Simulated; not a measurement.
Computed results, one entry a study.

```
! title: Simulated STM of Pb(100)-c(2x2)-N, bridge site
! method: plane-wave DFT, PBE, built-in PAW; Tersoff-Hamann images (and 3 further levels or steps)
! program: unnamed code
! settings of one run: cutoff 420 eV, 12×12×1 k-mesh, Fermi-Dirac occupations, smearing width 0.05 eV, surface Pb(100)-c(2x2)-N, bridge site, biases (-0.05, -0.4, -1.2, 0.05, 0.4, 1.2) V, heights (3.5) Å
! cost: 6 runs, 2.8 min in all on 4 threads of Intel Xeon 6975P-C (Granite Rapids), shared host (the runs of this entry)
! notes: This run has no spin polarisation although its electron count is odd. The program’s warnings: xc potential rough in thin density. Windows of 0.1 eV or less hold few states of the mesh, so their images are sensitive to sampling. The in-plane cell was held at the value typed in, not relaxed. Spin-orbit coupling is left out, which matters for the bands of elements this heavy.
! work function: 5.51 eV
! filled states, sample bias -0.05 V, setpoint the mean density at 3.5 Å: corrugation 0.58 Å, highest 1.2 Å off the nearest upper atom (N)
! filled states, sample bias -0.4 V, setpoint the mean density at 3.5 Å: corrugation 0.58 Å, highest over N
! filled states, sample bias -1.2 V, setpoint the mean density at 3.5 Å: corrugation 0.80 Å, highest over N
! empty states, sample bias +0.05 V, setpoint the mean density at 3.5 Å: corrugation 0.31 Å, highest 1.0 Å off the nearest upper atom (N)
! empty states, sample bias +0.4 V, setpoint the mean density at 3.5 Å: corrugation 0.35 Å, highest over N
! empty states, sample bias +1.2 V, setpoint the mean density at 3.5 Å: corrugation 0.40 Å, highest over N
CELL_PARAMETERS angstrom
4.95000 0.00000 0.00000
0.00000 4.95000 0.00000
0.00000 0.00000 25.77942
ATOMIC_POSITIONS crystal
Pb 0.00000 0.50000 0.32972
Pb 0.50000 0.00000 0.32972
Pb 0.00000 0.00000 0.42573
Pb 0.50000 0.50000 0.42573
Pb 0.00546 0.50546 0.52577
Pb 0.49454 0.99454 0.52577
Pb 0.99958 0.00042 0.63509
Pb 0.50042 0.49958 0.63509
N 0.25000 0.75000 0.68127
```

[Logs are printed without paths, hosts, clocks, repeated set-up lines and the standing remarks that a program may print on its own settings, such as how far it seeks lower states.]

[Hosts, paths, dates, database ids (printed as entryN), source tags and the programs' standing remarks are cut or masked in the printed files.]
